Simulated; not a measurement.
## CrTe2 (1H sheet): how robust is the cRPA U?

Aim: hold the target of a cRPA run on CrTe2 (1H sheet) and move one thing at a time.

Program: an electronic-structure code. Level of theory: constrained RPA on LDA, plane waves, PAW. Results are calculated unless marked as measured.

Most raw output is cut from this account.

**1. The starting structure**

The cell holds 3 atoms: 1 Cr and 2 Te. Its edges and angles: a = 3.385 Å, b = 3.385 Å, c = 30.970 Å, α = 90.0°, β = 90.0°, γ = 120.0°. Vacuum lies along c.

The structure was relaxed with LDA. The structure was generated from a model, not taken from a measurement. The runs that relaxed it are not among those shown. The program's search for lower electronic states was switched off, so nothing shows that the state found is the lowest. Spin-orbit coupling is left out unless a step names it. The default PAW set here is soft_2. Its files were made with PBE. The Coulomb interaction is cut off across the vacuum.

**2. Base: Cr d + anion p, bands v7 to c4, 6×6×1 mesh, medium accuracy**

Constrained RPA screens the interaction with every transition except those inside the target bands, which a later many-body model would treat itself.

Contents of input.yaml:

```yaml
crystal:
  lattice:
    - [-2.93156045, 1.69253721, 0.0]
    - [0.0, -3.38507443, 0.0]
    - [0.0, 0.0, 30.96994008]
  atoms:
    - { symbol: Cr, position: [0.0, 0.0, 0.3104064229] }
    - { symbol: Te, position: [0.3333333333, 0.6666666667, 0.3648658552] }
    - { symbol: Te, position: [0.3333333333, 0.6666666667, 0.2559469907] }
  periodic: [true, true, false]
kpoints:
  mp_grid: { grid: [12, 12, 1] }
hamiltonian:
  xc: lda
scf:
  occupations: { method: gaussian, width: 0.08 }
  n_extra_bands: 19
  max_iter: 150
  lower_state_search: "off"
output:
  crpa:
    kmesh: [6, 6, 1]
    target_bands: [v7, c4]
    projections: [{ species: Cr, l: d, shell: 3 }, { species: Te, l: p, shell: 5 }]
  local_orbitals:
    kmesh: [12, 12, 1]
    orbitals: [{ species: Cr, l: d, shell: 3 }, { species: Te, l: p, shell: 5 }]
    window: { bands: [v7, c4] }
    seedname: lo
```

Launch:

```
> dft run input.yaml --threads 8 --pin off --max-ram 14745MiB --backend cpu --events-out ev --progress --plain --runs-dir out
```

The job ended after 5.6 min (8 threads of Arm Neoverse V2, shared host; peak memory 3.4 GiB).

This step gave:

```
U                                                 : 7.391 eV
U prime (inter-orbital)                           : 6.391 eV
J                                                 : 0.5023 eV
bare V                                            : 18.48 eV
bare J                                            : 0.6234 eV
stated bound on U                                 : 0.02850 eV
U over bare V                                     : 0.3999
electrons in the window                           : 14
head of the constrained inverse dielectric matrix : 0.7708
least eigenvalue of the projection's overlap      : 0.6865
target functions                                  : 11
bands in the sums                                 : 54
r.m.s. miss of the model bands                    : 0.001609 eV
width of the target bands                         : 9.553 eV
weight of the projected orbitals in the window    : 0.9463
```

On the Cr d shell, screening brings the on-site interaction from 18.5 eV down to U = 7.39 eV.

**3. Changed: 3×3×1 mesh**

input.yaml, the sections that differ from step 2:

```yaml
output:
  crpa:
    kmesh: [3, 3, 1]
    target_bands: [v7, c4]
    projections: [{ species: Cr, l: d, shell: 3 }, { species: Te, l: p, shell: 5 }]
# crystal, kpoints, hamiltonian, scf: as in step 2
```

The job ended after 63 s (8 threads; peak memory 3.1 GiB; 7.9 min of CPU time).

Numbers from this step:

- U: 7.177 eV
- U prime (inter-orbital): 6.176 eV
- J: 0.5016 eV
- bare V: 18.55 eV
- bare J: 0.6233 eV
- stated bound on U: 0.02922 eV
- U over bare V: 0.3869
- electrons in the window: 14
- head of the constrained inverse dielectric matrix: 0.7184
- least eigenvalue of the projection's overlap: 0.7148
- target functions: 11
- bands in the sums: 54
- width of the target bands: 9.553 eV
- weight of the projected orbitals in the window: 0.9463

On the Cr d shell, screening brings the on-site interaction from 18.5 eV down to U = 7.18 eV.

**4. Changed: sums over states**

input.yaml: that of step 3 with these lines changed.

```diff
@@ -21,4 +21,7 @@
   crpa:
-    kmesh: [3, 3, 1]
+    kmesh: [6, 6, 1]
     target_bands: [v7, c4]
     projections: [{ species: Cr, l: d, shell: 3 }, { species: Te, l: p, shell: 5 }]
+    accuracy: sum_over_states
+    n_empty_bands: 23
+    ecut_chi: 70
```

It took 26 s on 8 threads; peak memory 1 GiB; 3.2 min of CPU time.

This variant gives U = 8.25 eV against 7.39 eV. It is a finite sum over empty states with no bound on its error and stays out of the table below.

**5. Changed: accuracy high**

input.yaml: that of step 4 with these lines changed.

```diff
@@ -24,4 +24,2 @@
     projections: [{ species: Cr, l: d, shell: 3 }, { species: Te, l: p, shell: 5 }]
-    accuracy: sum_over_states
-    n_empty_bands: 23
-    ecut_chi: 70
+    accuracy: high
```

It took 9.2 min on 8 threads; peak memory 3.5 GiB; 72 min of CPU time.

Numbers from this step:

```
U                                                 : 7.396 eV
U prime (inter-orbital)                           : 6.396 eV
J                                                 : 0.5023 eV
bare V                                            : 18.48 eV
bare J                                            : 0.6234 eV
stated bound on U                                 : 0.001516 eV
U over bare V                                     : 0.4002
electrons in the window                           : 14
head of the constrained inverse dielectric matrix : 0.7708
least eigenvalue of the projection's overlap      : 0.6865
target functions                                  : 11
bands in the sums                                 : 54
width of the target bands                         : 9.553 eV
weight of the projected orbitals in the window    : 0.9463
```

On the Cr d shell, screening brings the on-site interaction from 18.5 eV down to U = 7.40 eV.

**6. Changed: strain +1.5%**

The cell differs from the one that the last finished run ended in (a 3.385 → 3.436 Å, b 3.385 → 3.436 Å).

input.yaml, the sections that differ from step 5:

```yaml
crystal:
  lattice:
    - [-2.9755338568, 1.7179252682, 0.0]
    - [0.0, -3.4358505464, 0.0]
    - [0.0, 0.0, 30.96994008]
  atoms:
    - { symbol: Cr, position: [0.0, 0.0, 0.3104064229] }
    - { symbol: Te, position: [0.3333333333, 0.6666666667, 0.3648658552] }
    - { symbol: Te, position: [0.3333333333, 0.6666666667, 0.2559469907] }
  periodic: [true, true, false]
output:
  crpa:
    kmesh: [6, 6, 1]
    target_bands: [v7, c4]
    projections: [{ species: Cr, l: d, shell: 3 }, { species: Te, l: p, shell: 5 }]
  local_orbitals:
    kmesh: [12, 12, 1]
    orbitals: [{ species: Cr, l: d, shell: 3 }, { species: Te, l: p, shell: 5 }]
    window: { bands: [v7, c4] }
    seedname: lo
# kpoints, hamiltonian, scf: as in step 5
```

Elapsed: 5.8 min, on 8 threads; peak memory 3.5 GiB.

Numbers from this step:

```
U                                                 : 7.500 eV
U prime (inter-orbital)                           : 6.492 eV
J                                                 : 0.5066 eV
bare V                                            : 18.58 eV
bare J                                            : 0.6277 eV
stated bound on U                                 : 0.02956 eV
U over bare V                                     : 0.4036
electrons in the window                           : 14
head of the constrained inverse dielectric matrix : 0.7751
least eigenvalue of the projection's overlap      : 0.6886
target functions                                  : 11
bands in the sums                                 : 54
r.m.s. miss of the model bands                    : 0.001306 eV
width of the target bands                         : 9.126 eV
weight of the projected orbitals in the window    : 0.9479
```

On the Cr d shell, screening brings the on-site interaction from 18.6 eV down to U = 7.50 eV.

**7. Side by side**

Times are wall times on 8 threads of Arm Neoverse V2, shared host, good to a factor of about two.

| run | bare V (eV) | U (eV) | J (eV) | bound on U (eV) | width (eV) | time |
| --- | --- | --- | --- | --- | --- | --- |
| target window | 18.48 | 7.391 | 0.502 | 0.0285 | 9.55 | 5.6 min |
| 3×3×1 mesh | 18.55 | 7.177 | 0.502 | 0.0292 | 9.55 | 63 s |
| accuracy high | 18.48 | 7.396 | 0.502 | 0.0015 | 9.55 | 9.2 min |
| strain +1.5% | 18.58 | 7.500 | 0.507 | 0.0296 | 9.13 | 5.8 min |

**8. Results**

| Property | Result |
| --- | --- |
| target window | U 7.39 eV, J 0.50 eV |
| 3×3×1 mesh | U 7.18 eV, J 0.50 eV |
| accuracy high | U 7.40 eV, J 0.50 eV |
| strain +1.5% | U 7.50 eV, J 0.51 eV |

What this shows: 3×3×1 mesh moves U by −0.21 eV at 0.19 times the time. Accuracy high moves U by +0.01 eV (within the solver's bounds, for the mean over orbitals). Strain +1.5% moves U by +0.11 eV. The printed bound covers the solver alone, not the mesh, and no denser mesh than the base was run. The parent state is non-magnetic and the interaction static (zero frequency); U depends on the window and the orbitals, so it belongs to this model alone. A window that holds the anion p bands defines a model with explicit ligands; its U belongs to that model and is not the U of DFT+U.

[Paths, hosts, dates, memory and timing lines, banners, echoed tables and standing remarks are left out of the program output.]

[Logs are printed without paths, hosts, clocks, repeated set-up lines and the standing remarks that a program may print on its own settings, such as how far it seeks lower states.]

[Runs of the session that timed out or met a known fault of the program may be left out.]

[Hosts, paths, dates, database ids (printed as entryN), source tags and the programs' standing remarks are cut or masked in the printed files.]
